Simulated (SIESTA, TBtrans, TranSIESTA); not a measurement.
# 2 layers of 2H-MoS2 between Sc(111) leads, the lead typed as fcc: electron transport

Which level of theory is enough for the transmission of 2 layers of 2H-MoS2 between Sc(111) leads, the lead typed as fcc? The current runs along the third cell vector; the first and last atoms are layers of the leads.

Main program and level: SIESTA 5.4.2, TranSIESTA 5.4.2 and TBtrans 5.4.2; PBE, numerical atomic orbitals (DZP), PseudoDojo norm-conserving files converted to PSML; other levels are named step by step, in the first sound run; inputs show where later runs differ.

## 1. The starting structure

The cell holds 19 atoms: 13 Sc, 4 S and 2 Mo. Cell: a = 3.267 Å, b = 3.267 Å, c = 45.848 Å, α = 90.0°, β = 90.0°, γ = 60.0°. Regions: left electrode layer, 3 atoms (3 Sc); scattering region, 13 atoms (7 Sc, 4 S and 2 Mo); right electrode layer, 3 atoms (3 Sc). The structure's axis is c.

As a file:

```cif
data_structure
_symmetry_space_group_name_H-M 'P 1'
_symmetry_Int_Tables_number 1
_cell_length_a 3.2668
_cell_length_b 3.2668
_cell_length_c 45.8483
_cell_angle_alpha 90.000
_cell_angle_beta 90.000
_cell_angle_gamma 60.000
_cell_volume 423.75
loop_
_atom_site_label
_atom_site_type_symbol
_atom_site_fract_x
_atom_site_fract_y
_atom_site_fract_z
_atom_site_occupancy
Sc1 Sc 0.00000 0.00000 0.02909 1
Sc2 Sc 0.33333 0.33333 0.08727 1
Sc3 Sc 0.66667 0.66667 0.14544 1
Sc4 Sc 0.00000 0.00000 0.20362 1
Sc5 Sc 0.33333 0.33333 0.26180 1
Sc6 Sc 0.66667 0.66667 0.31998 1
S7 S 0.00000 0.00000 0.37014 1
Mo8 Mo 0.33333 0.33333 0.40417 1
S9 S 0.00000 0.00000 0.43819 1
S10 S 0.33333 0.33333 0.50363 1
Mo11 Mo 0.00000 0.00000 0.53765 1
S12 S 0.33333 0.33333 0.57168 1
Sc13 Sc 0.66667 0.66667 0.62184 1
Sc14 Sc 0.00000 0.00000 0.68002 1
Sc15 Sc 0.33333 0.33333 0.73820 1
Sc16 Sc 0.66667 0.66667 0.79638 1
Sc17 Sc 0.00000 0.00000 0.85456 1
Sc18 Sc 0.33333 0.33333 0.91273 1
Sc19 Sc 0.66667 0.66667 0.97091 1
```

## 2. The electrode

The half-infinite leads enter through self-energies, which come from the Hamiltonian of one bulk principal layer. This run also gives the lead's Fermi level, to which the junction is matched.

ELEC.fdf

```
SystemLabel ELEC
NumberOfAtoms 3
NumberOfSpecies 3
%block ChemicalSpeciesLabel
  1 21 Sc
  2 16 S
  3 42 Mo
%endblock ChemicalSpeciesLabel
LatticeConstant 1.0 Ang
%block LatticeVectors
  3.266833 0.000000 0.000000
  1.633417 2.829161 0.000000
  0.000000 0.000000 8.002075
%endblock LatticeVectors
AtomicCoordinatesFormat Ang
%block AtomicCoordinatesAndAtomicSpecies
  0.000000 0.000000 1.333679 1
  1.633417 0.943054 4.001037 1
  3.266833 1.886107 6.668396 1
%endblock AtomicCoordinatesAndAtomicSpecies
XC.Functional GGA
XC.Authors PBE
PAO.BasisSize DZP
PAO.EnergyShift 0.01 Ry
PAO.SplitNorm 0.15
Mesh.Cutoff 300 Ry
ElectronicTemperature 300 K
Spin non-polarized
MaxSCFIterations 200
SCF.MustConverge true
SCF.DM.Tolerance 0.0001
SCF.H.Tolerance 0.001 eV
SCF.Mixer.Method Pulay
SCF.Mixer.Weight 0.05
SCF.Mixer.History 10
WriteMullikenPop 1
%block kgrid.MonkhorstPack
  8 0 0 0.0
  0 8 0 0.0
  0 0 12 0.0
%endblock kgrid.MonkhorstPack
Diag.ParallelOverK true
TS.HS.Save true
TS.DE.Save true
```

Command:

```console
$ OMP_NUM_THREADS=1 mpirun -n 4 siesta ELEC.fdf > dzp.lead.out
```

The program printed:

```text
[set-up: chosen lines alone; mixer, timer, moment and ruler lines and repeats of a warning are left out throughout]
                           *  WELCOME TO SIESTA  *
reinit: Reading from file ELEC.fdf
reinit: System Label: ELEC
Semicore shell(s) with  8 electrons included in the valence for Sc
Semicore shell(s) with  8 electrons included in the valence for Mo
%block PAO.Basis                 # Define Basis set
# WARNING: This information might be incomplete!
Sc                    5                    # Species label, number of l-shells
 n=3   0   1                         # n, l, Nzeta
   2.997
   1.000
 n=4   0   2                         # n, l, Nzeta
   7.953      5.996
   1.000      1.000
 n=3   1   1                         # n, l, Nzeta
   3.380
   1.000
 n=4   1   1                         # n, l, Nzeta
   7.953
   1.000
 n=3   2   2                         # n, l, Nzeta
   5.796      3.913
   1.000      1.000
S                     2                    # Species label, number of l-shells
 n=3   0   2                         # n, l, Nzeta
   4.449      3.085
   1.000      1.000
 n=3   1   2 P   1                   # n, l, Nzeta, Polarization, NzetaPol
   5.501      3.851
   1.000      1.000
Mo                    5                    # Species label, number of l-shells
 n=4   0   1                         # n, l, Nzeta
   2.931
   1.000
 n=5   0   2                         # n, l, Nzeta
   7.780      5.825
   1.000      1.000
 n=4   1   1                         # n, l, Nzeta
   3.346
   1.000
 n=5   1   1                         # n, l, Nzeta
   7.780
   1.000
 n=4   2   2                         # n, l, Nzeta
   5.681      3.889
   1.000      1.000
%endblock PAO.Basis
siesta: System type = bulk
initatomlists: Number of atoms, orbitals, and projectors:      3    57    54
redata: Spin configuration                          = none
redata: Mesh Cutoff                                 =   300.0000 Ry
redata: Max. number of SCF Iter                     =      200
Total number of electrons:    33.000000
siesta: k-grid: Number of k-points = 424
Attempting to read DM from file... Failed...
InitMesh: MESH = 30 x 30 x 90 = 81000
InitMesh: Mesh cutoff (required, used) =   300.000   310.763 Ry
[...]
iscf     Eharris(eV)        E_KS(eV)     FreeEng(eV)     dDmax    Ef(eV) dHmax(eV)
   scf:    1    -3933.562862    -3947.310619    -3947.321115  1.620526 -4.410878  4.108256
   scf:    2    -3947.716515    -3947.515776    -3947.526461  0.017172 -4.468227  3.735614
   scf:    3    -3948.941546    -3948.541327    -3948.555067  0.159444 -5.052171  0.317117
   scf:    4    -3948.552403    -3948.547309    -3948.561176  0.005032 -5.030851  0.172458
   scf:    5    -3948.549995    -3948.548712    -3948.562621  0.001109 -5.023249  0.122101
   scf:    6    -3948.550637    -3948.550210    -3948.564198  0.003398 -5.000961  0.023706
mix: Pulay -- inversion failed, > SVD [rank/size] 3 / 5
   scf:    7    -3948.550284    -3948.550253    -3948.564239  0.000379 -5.003249  0.008329
   scf:    8    -3948.550254    -3948.550253    -3948.564240  0.000018 -5.003344  0.007808
   scf:    9    -3948.550255    -3948.550254    -3948.564240  0.000013 -5.003409  0.007487
   scf:   10    -3948.550255    -3948.550255    -3948.564240  0.000013 -5.003471  0.007186
   scf:   11    -3948.550256    -3948.550255    -3948.564241  0.000012 -5.003532  0.006894
   scf:   12    -3948.550261    -3948.550259    -3948.564244  0.000210 -5.004691  0.001035
   scf:   13    -3948.550265    -3948.550262    -3948.564244  0.000159 -5.004796  0.000071
   scf:   14    -3948.550262    -3948.550262    -3948.564244  0.000001 -5.004795  0.000069
SCF Convergence by DM+H criterion
max |DM_out - DM_in|         :     0.0000013528
max |H_out - H_in|      (eV) :     0.0000694328
SCF cycle converged after 14 iterations
[...]
siesta: E_KS(eV) =            -3948.5503
[...]
Max    0.000002    constrained
[...]
siesta: Final energy (eV):
siesta:  Band Struct. =    -979.343050
siesta:       Kinetic =    1452.774240
siesta:       Hartree =     858.234602
siesta:         Edftu =       0.000000
siesta:       Eso     =       0.000000
siesta:    Ext. field =       0.000000
siesta:         Exch. =    -614.941164
siesta:         Corr. =     -44.690217
siesta:     Bulk bias =       0.000000
siesta:   Exch.-corr. =    -659.631381
siesta:  Ion-electron =   -3479.785549
siesta:       Ion-ion =   -2120.142174
siesta:       Ekinion =       0.000000
siesta: D3 dispersion =       0.000000
siesta:         Total =   -3948.550262
siesta:         Fermi =      -5.004795
[...]
WARNING: BASIS_ENTHALPY and BASIS_HARRIS_ENTHALPY files are deprecated. They will be removed in future releases.
[...]
Mulliken Atomic Populations:
Atom #   charge [q] valence [e]  Species
     1    -0.000000   11.000000  Sc
     2     0.000000   11.000000  Sc
     3    -0.000000   11.000000  Sc
--------------------
 Total    -0.000000
[...]
Job completed
Job completed
```

Run time: 10 s. Hardware: 4 MPI ranks of Arm Neoverse V2, shared host; peak memory 0.75 GiB.

Numbers from this step:

- free energy: -3948.5642 eV
- Fermi energy: -5.005 eV
- orbitals: 57
- largest coupling past the next principal layer: 0 eV

SIESTA lists orbital radii in bohr. The longest on the lead's atoms, 7.95 bohr, is 4.21 Å, so two such orbitals overlap up to 8.42 Å; the nearest atoms of layers two apart are 10.83 Å apart. The projectors of the pseudopotentials let the Hamiltonian reach a little farther than the overlap.

The open system couples each principal layer to its neighbours alone. The stored Hamiltonian has no element past the next layer.

## 3. The junction at zero bias, case PBE, DZP

This step: PBE, numerical atomic orbitals (DZP), PseudoDojo norm-conserving files converted to PSML; open system by non-equilibrium Green functions (TranSIESTA 5.4.2).

Now the junction itself. A periodic cycle gives a start, then the density is found from Green functions with open boundaries, summed on a complex contour that starts below the deepest valence shell.

DEV.fdf

```
SystemLabel DEV
NumberOfAtoms 19
NumberOfSpecies 3
%block ChemicalSpeciesLabel
  1 21 Sc
  2 16 S
  3 42 Mo
%endblock ChemicalSpeciesLabel
LatticeConstant 1.0 Ang
%block LatticeVectors
  3.266833 0.000000 0.000000
  1.633417 2.829161 0.000000
  0.000000 0.000000 45.848299
%endblock LatticeVectors
AtomicCoordinatesFormat Ang
%block AtomicCoordinatesAndAtomicSpecies
  0.000000 0.000000 1.333679 1
  1.633417 0.943054 4.001037 1
  3.266833 1.886107 6.668396 1
  0.000000 0.000000 9.335754 1
  1.633417 0.943054 12.003112 1
  3.266833 1.886107 14.670470 1
  0.000000 0.000000 16.970470 2
  1.633417 0.943054 18.530470 3
  0.000000 0.000000 20.090470 2
  1.633417 0.943054 23.090470 2
  0.000000 0.000000 24.650470 3
  1.633417 0.943054 26.210470 2
  3.266833 1.886107 28.510470 1
  0.000000 0.000000 31.177829 1
  1.633417 0.943054 33.845187 1
  3.266833 1.886107 36.512545 1
  0.000000 0.000000 39.179903 1
  1.633417 0.943054 41.847262 1
  3.266833 1.886107 44.514620 1
%endblock AtomicCoordinatesAndAtomicSpecies
XC.Functional GGA
XC.Authors PBE
PAO.BasisSize DZP
PAO.EnergyShift 0.01 Ry
PAO.SplitNorm 0.15
Mesh.Cutoff 300 Ry
ElectronicTemperature 300 K
Spin non-polarized
MaxSCFIterations 200
SCF.MustConverge true
SCF.DM.Tolerance 0.002
SCF.H.Tolerance 0.03 eV
TS.SCF.DM.Tolerance 0.0001
TS.SCF.H.Tolerance 2.205e-04 Ry
SCF.Mixer.Method Pulay
SCF.Mixer.Weight 0.05
SCF.Mixer.History 10
WriteMullikenPop 1
%block kgrid.MonkhorstPack
  8 0 0 0.0
  0 8 0 0.0
  0 0 2 0.0
%endblock kgrid.MonkhorstPack
%block TS.Elecs
  Left
  Right
%endblock TS.Elecs
%block TS.Elec.Left
  HS ELEC.TSHS
  DM-init bulk
  chemical-potential Left
  semi-inf-direction -A3
  electrode-position 1
  bulk true
  Eta 0.0001 eV
  Out-of-core true
  tbt.Out-of-core false
%endblock TS.Elec.Left
%block TS.Elec.Right
  HS ELEC.TSHS
  DM-init bulk
  chemical-potential Right
  semi-inf-direction +A3
  electrode-position end -1
  bulk true
  Eta 0.0001 eV
  Out-of-core true
  tbt.Out-of-core false
%endblock TS.Elec.Right
%block TS.ChemPots
  Left
  Right
%endblock TS.ChemPots
%block TS.ChemPot.Left
  mu V/2
  contour.eq
    begin
      C-Left
      T-Left
    end
%endblock TS.ChemPot.Left
%block TS.Contour.C-Left
  part circle
  from -80.0 eV + V/2 to -10 kT + V/2
  points 40
  method g-legendre
%endblock TS.Contour.C-Left
%block TS.Contour.T-Left
  part tail
  from prev to inf
  points 10
  method g-fermi
%endblock TS.Contour.T-Left
%block TS.ChemPot.Right
  mu -V/2
  contour.eq
    begin
      C-Right
      T-Right
    end
%endblock TS.ChemPot.Right
%block TS.Contour.C-Right
  part circle
  from -80.0 eV - V/2 to -10 kT - V/2
  points 40
  method g-legendre
%endblock TS.Contour.C-Right
%block TS.Contour.T-Right
  part tail
  from prev to inf
  points 10
  method g-fermi
%endblock TS.Contour.T-Right
TS.Elecs.Neglect.Principal true
TS.Contours.Eq.Pole 2.5 eV
%block TS.Contours.nEq
  neq
%endblock TS.Contours.nEq
%block TS.Contour.nEq.neq
  part line
  from -|V|/2 - 5 kT to |V|/2 + 5 kT
  delta 0.02 eV
  method mid-rule
%endblock TS.Contour.nEq.neq
Diag.ParallelOverK true
SaveElectrostaticPotential true
DM.UseSaveDM true
SolutionMethod transiesta
TS.Voltage 0 eV
TS.SCF.dQ.Converge false
TS.Contours.nEq.Eta 0.005 eV
```

Command:

```console
$ OMP_NUM_THREADS=1 mpirun -n 4 siesta DEV.fdf > dzp.scf0.out
```

The program printed:

```text
[set-up: chosen lines alone; mixer, timer, moment and ruler lines and repeats of a warning are left out throughout]
                           *  WELCOME TO SIESTA  *
reinit: Reading from file DEV.fdf
reinit: System Label: DEV
Semicore shell(s) with  8 electrons included in the valence for Sc
Semicore shell(s) with  8 electrons included in the valence for Mo
# WARNING: This information might be incomplete!
siesta: System type = bulk
initatomlists: Number of atoms, orbitals, and projectors:     19   337   342
redata: Spin configuration                          = none
redata: Mesh Cutoff                                 =   300.0000 Ry
redata: Max. number of SCF Iter                     =      200
Total number of electrons:   195.000000
siesta: k-grid: Number of k-points = 77
Electrode: Left has very few k-points in the semi-infinite direction, at least 20 is recommended.
ts: Voltage                                         =    0.0000 Volts
ts: Electronic temperature                          =  300.000000 K
ts: Solution method                                 =    BTD
ts:           >> Electrodes <<
ts: >> Left
ts:   Semi-infinite direction for electrode         = negative wrt. E3
ts:   Chemical shift                                =    0.000000 eV
ts:   Electronic temperature                        =  300.000000 K
ts:   Bulk H, S in electrode region                 =    T
ts: >> Right
ts:   Semi-infinite direction for electrode         = positive wrt. E3
ts:   Chemical shift                                =    0.000000 eV
ts:   Electronic temperature                        =  300.000000 K
ts:   Bulk H, S in electrode region                 =    T
ts:            >> Residual contour <<
ts:    Number of poles                              =   16
ts:          >> Equilibrium contour <<
 Left principal cell is perfect!
 Right principal cell is perfect!
Attempting to read DM, EDM from TSDE file... Failed...
Attempting to read DM from file... Failed...
transiesta: Initialization run using siesta
InitMesh: MESH = 30 x 30 x 480 = 432000
InitMesh: Mesh cutoff (required, used) =   300.000   302.927 Ry
[...]
iscf     Eharris(eV)        E_KS(eV)     FreeEng(eV)     dDmax    Ef(eV) dHmax(eV)
   scf:    1   -18002.227831   -20779.811716   -20779.846150  1.588762 -4.102666645.415328
   scf:    2   128930.914533    23194.919857    23194.904158  3.255395-24.562444**********
   scf:    3   -34863.662926   -19023.148241   -19023.213441  3.181384 -5.509574**********
   scf:    4   -17428.360039   -18275.294656   -18275.330820  0.264472 -5.960061**********
   scf:    5   -22435.644561   -22061.505125   -22061.550332  0.576576 -4.738087 88.310012
   scf:    6    -9944.135597   -18259.153055   -18259.195495  0.680524 -3.231810**********
   scf:    7   -21544.975713   -20042.045519   -20042.087176  0.236649 -3.778247780.436731
   scf:    8   -20695.483417   -20378.059814   -20378.100595  0.052170 -3.879326717.676172
   scf:    9   -14534.421755   -20601.351821   -20601.417264  0.803465 -5.388896731.540498
   scf:   10   -21514.142296   -21203.004297   -21203.055017  0.610237 -5.537683524.559166
   scf:   11   -20682.029528   -20955.666407   -20955.734799  0.173128 -5.713689562.122242
   scf:   12   -11610.417144   -17237.236772   -17237.286098  0.850670 -6.136427**********
[... 71 further cycles ...]
ts-scf:   41   -25411.715746   -25411.717147   -25411.717147  0.000415 -5.473279  0.035056
ts-q:         D        E1        C1        E2        C2         dQ
ts-q:   128.342    32.343     0.659    32.343     0.657  0.580E-03
ts-scf:   42   -25411.712384   -25411.714298   -25411.714298  0.002224 -5.473279  0.045257
ts-q:   128.341    32.343     0.658    32.343     0.658 -0.226E-03
ts-scf:   43   -25411.693950   -25411.704550   -25411.704550  0.000894 -5.473279  0.014106
ts-q:   128.341    32.343     0.659    32.343     0.658  0.536E-03
ts-scf:   44   -25411.737451   -25411.720604   -25411.720604  0.002253 -5.473279  0.021763
ts-q:   128.340    32.343     0.659    32.343     0.658  0.279E-03
ts-scf:   45   -25411.706088   -25411.713482   -25411.713482  0.000201 -5.473279  0.010948
ts-q:   128.341    32.343     0.659    32.343     0.658 -0.256E-03
ts-scf:   46   -25411.694456   -25411.704250   -25411.704250  0.000170 -5.473279  0.007995
ts-q:   128.340    32.343     0.659    32.343     0.658 -0.189E-03
ts-scf:   47   -25411.706366   -25411.705273   -25411.705273  0.000530 -5.473279  0.004619
ts-q:   128.340    32.343     0.659    32.343     0.658 -0.309E-04
ts-scf:   48   -25411.722166   -25411.713637   -25411.713637  0.000385 -5.473279  0.004322
ts-q:   128.340    32.343     0.659    32.343     0.658 -0.110E-03
ts-scf:   49   -25411.715101   -25411.714410   -25411.714410  0.000107 -5.473279  0.003307
ts-q:   128.340    32.343     0.659    32.343     0.658 -0.340E-04
ts-scf:   50   -25411.713618   -25411.713975   -25411.713975  0.000067 -5.473279  0.004454
ts-q:   128.340    32.343     0.659    32.343     0.658 -0.266E-04
ts-scf:   51   -25411.713641   -25411.713804   -25411.713804  0.000127 -5.473279  0.003590
ts-q:   128.340    32.343     0.659    32.343     0.658 -0.113E-03
ts-scf:   52   -25411.712998   -25411.713446   -25411.713446  0.000071 -5.473279  0.002441
SCF Convergence by DM+H criterion
max |DM_out - DM_in|         :     0.0000714363
max |H_out - H_in|      (eV) :     0.0024409544
     Q(TS) - Q(dev)          :    -0.0001125528
SCF cycle converged after 52 iterations
[...]
siesta: E_KS(eV) =           -22138.4596
[...]
Max    0.987184    constrained
[...]
Max    0.987184    constrained
[...]
transiesta: Charge distribution, target =    195.00000
Total charge                  [Q]  :    194.99989
Device                        [D]  :    128.34019
Left                          [E1] :    32.34260
Left                 / device [C1] :     0.65896
Right                         [E2] :    32.34260
Right                / device [C2] :     0.65813
Other                         [O]  :      0.65740
Excess charge                [dQ]  : -1.12553E-04
[...]
siesta: Final energy (eV):
siesta:  Band Struct. =   -5533.398785
siesta:       Kinetic =    7927.850574
siesta:       Hartree =    5440.783682
siesta:         Edftu =       0.000000
siesta:       Eso     =       0.000000
siesta:    Ext. field =       0.000000
siesta:         Exch. =   -3496.886837
siesta:         Corr. =    -268.585792
siesta:     Bulk bias =       0.000000
siesta:   Exch.-corr. =   -3765.472629
siesta:  Ion-electron =  -20531.067583
siesta:       Ion-ion =  -11210.553680
siesta:       Ekinion =       0.000000
siesta: D3 dispersion =       0.000000
siesta:         Total =  -22138.459636
ts:         E-dN  =       0.000000
ts:     Band Stru =   -3549.669930
ts:       Kinetic =    5025.891094
ts:      Ion-elec =  -20902.361912
ts:         Total =  -25411.713446
siesta:         Fermi =      -5.473279
siesta: Atomic forces (eV/Ang):
siesta:      1   -0.000000    0.000000   -0.000154
siesta:      2   -0.000000   -0.000001    0.002213
siesta:      3    0.000024    0.000014   -0.100634
siesta:      4   -0.000009   -0.000005   -0.080085
siesta:      5   -0.000058   -0.000034    0.440475
siesta:      6    0.000174    0.000102   -0.207374
siesta:      7   -0.000016   -0.000007   -0.982709
siesta:      8   -0.000078   -0.000047    0.884292
siesta:      9    0.000021    0.000011   -0.219998
siesta:     10   -0.000040   -0.000024    0.226146
siesta:     11    0.000111    0.000063   -0.883817
siesta:     12   -0.000003    0.000001    0.987184
siesta:     13   -0.000167   -0.000096    0.205393
siesta:     14    0.000057    0.000033   -0.439737
siesta:     15    0.000005    0.000003    0.039457
siesta:     16   -0.000008   -0.000004    0.021979
siesta:     17   -0.000010   -0.000006    0.130873
siesta:     18   -0.000002   -0.000001   -0.012934
siesta:     19    0.000000    0.000001    0.000399
siesta: ----------------------------------------
siesta:    Tot    0.000001    0.000001    0.010968
[...]
WARNING: BASIS_ENTHALPY and BASIS_HARRIS_ENTHALPY files are deprecated. They will be removed in future releases.
[...]
Mulliken Atomic Populations:
Atom #   charge [q] valence [e]  Species
     1    -0.000000   11.000000  Sc
     2     0.000086   10.999914  Sc
     3    -0.000869   11.000869  Sc
     4     0.003123   10.996877  Sc
     5    -0.004972   11.004972  Sc
     6     0.036953   10.963047  Sc
     7    -0.037363    6.037363  S
     8    -0.102390   14.102390  Mo
     9     0.105486    5.894514  S
    10     0.105493    5.894507  S
    11    -0.102385   14.102385  Mo
    12    -0.037386    6.037386  S
    13     0.037005   10.962995  Sc
    14    -0.004911   11.004911  Sc
    15     0.002174   10.997826  Sc
    16     0.000433   10.999567  Sc
    17    -0.000228   11.000228  Sc
    18    -0.000138   11.000138  Sc
    19    -0.000000   11.000000  Sc
--------------------
 Total     0.000113
[...]
Job completed
Job completed
```

The job ended after 5.5 min (4 MPI ranks; peak memory 1.1 GiB).

Numbers from this step:

```
orbitals                         : 337
excess charge of the open region : -1.13e-4 e
```

The open region is not held to a fixed charge; it ends 1.1e-4 electron under neutrality, which is small.

[end of part 1 of 4]

[Logs are printed without paths, hosts, clocks, repeated set-up lines and the standing remarks that a program may print on its own settings, such as how far it seeks lower states.]

[Hosts, paths, dates, database ids (printed as entryN), source tags and the programs' standing remarks are cut or masked in the printed files.]

[The hand estimate by Mott's formula is printed only where it lies within 25 % of the full integral.]
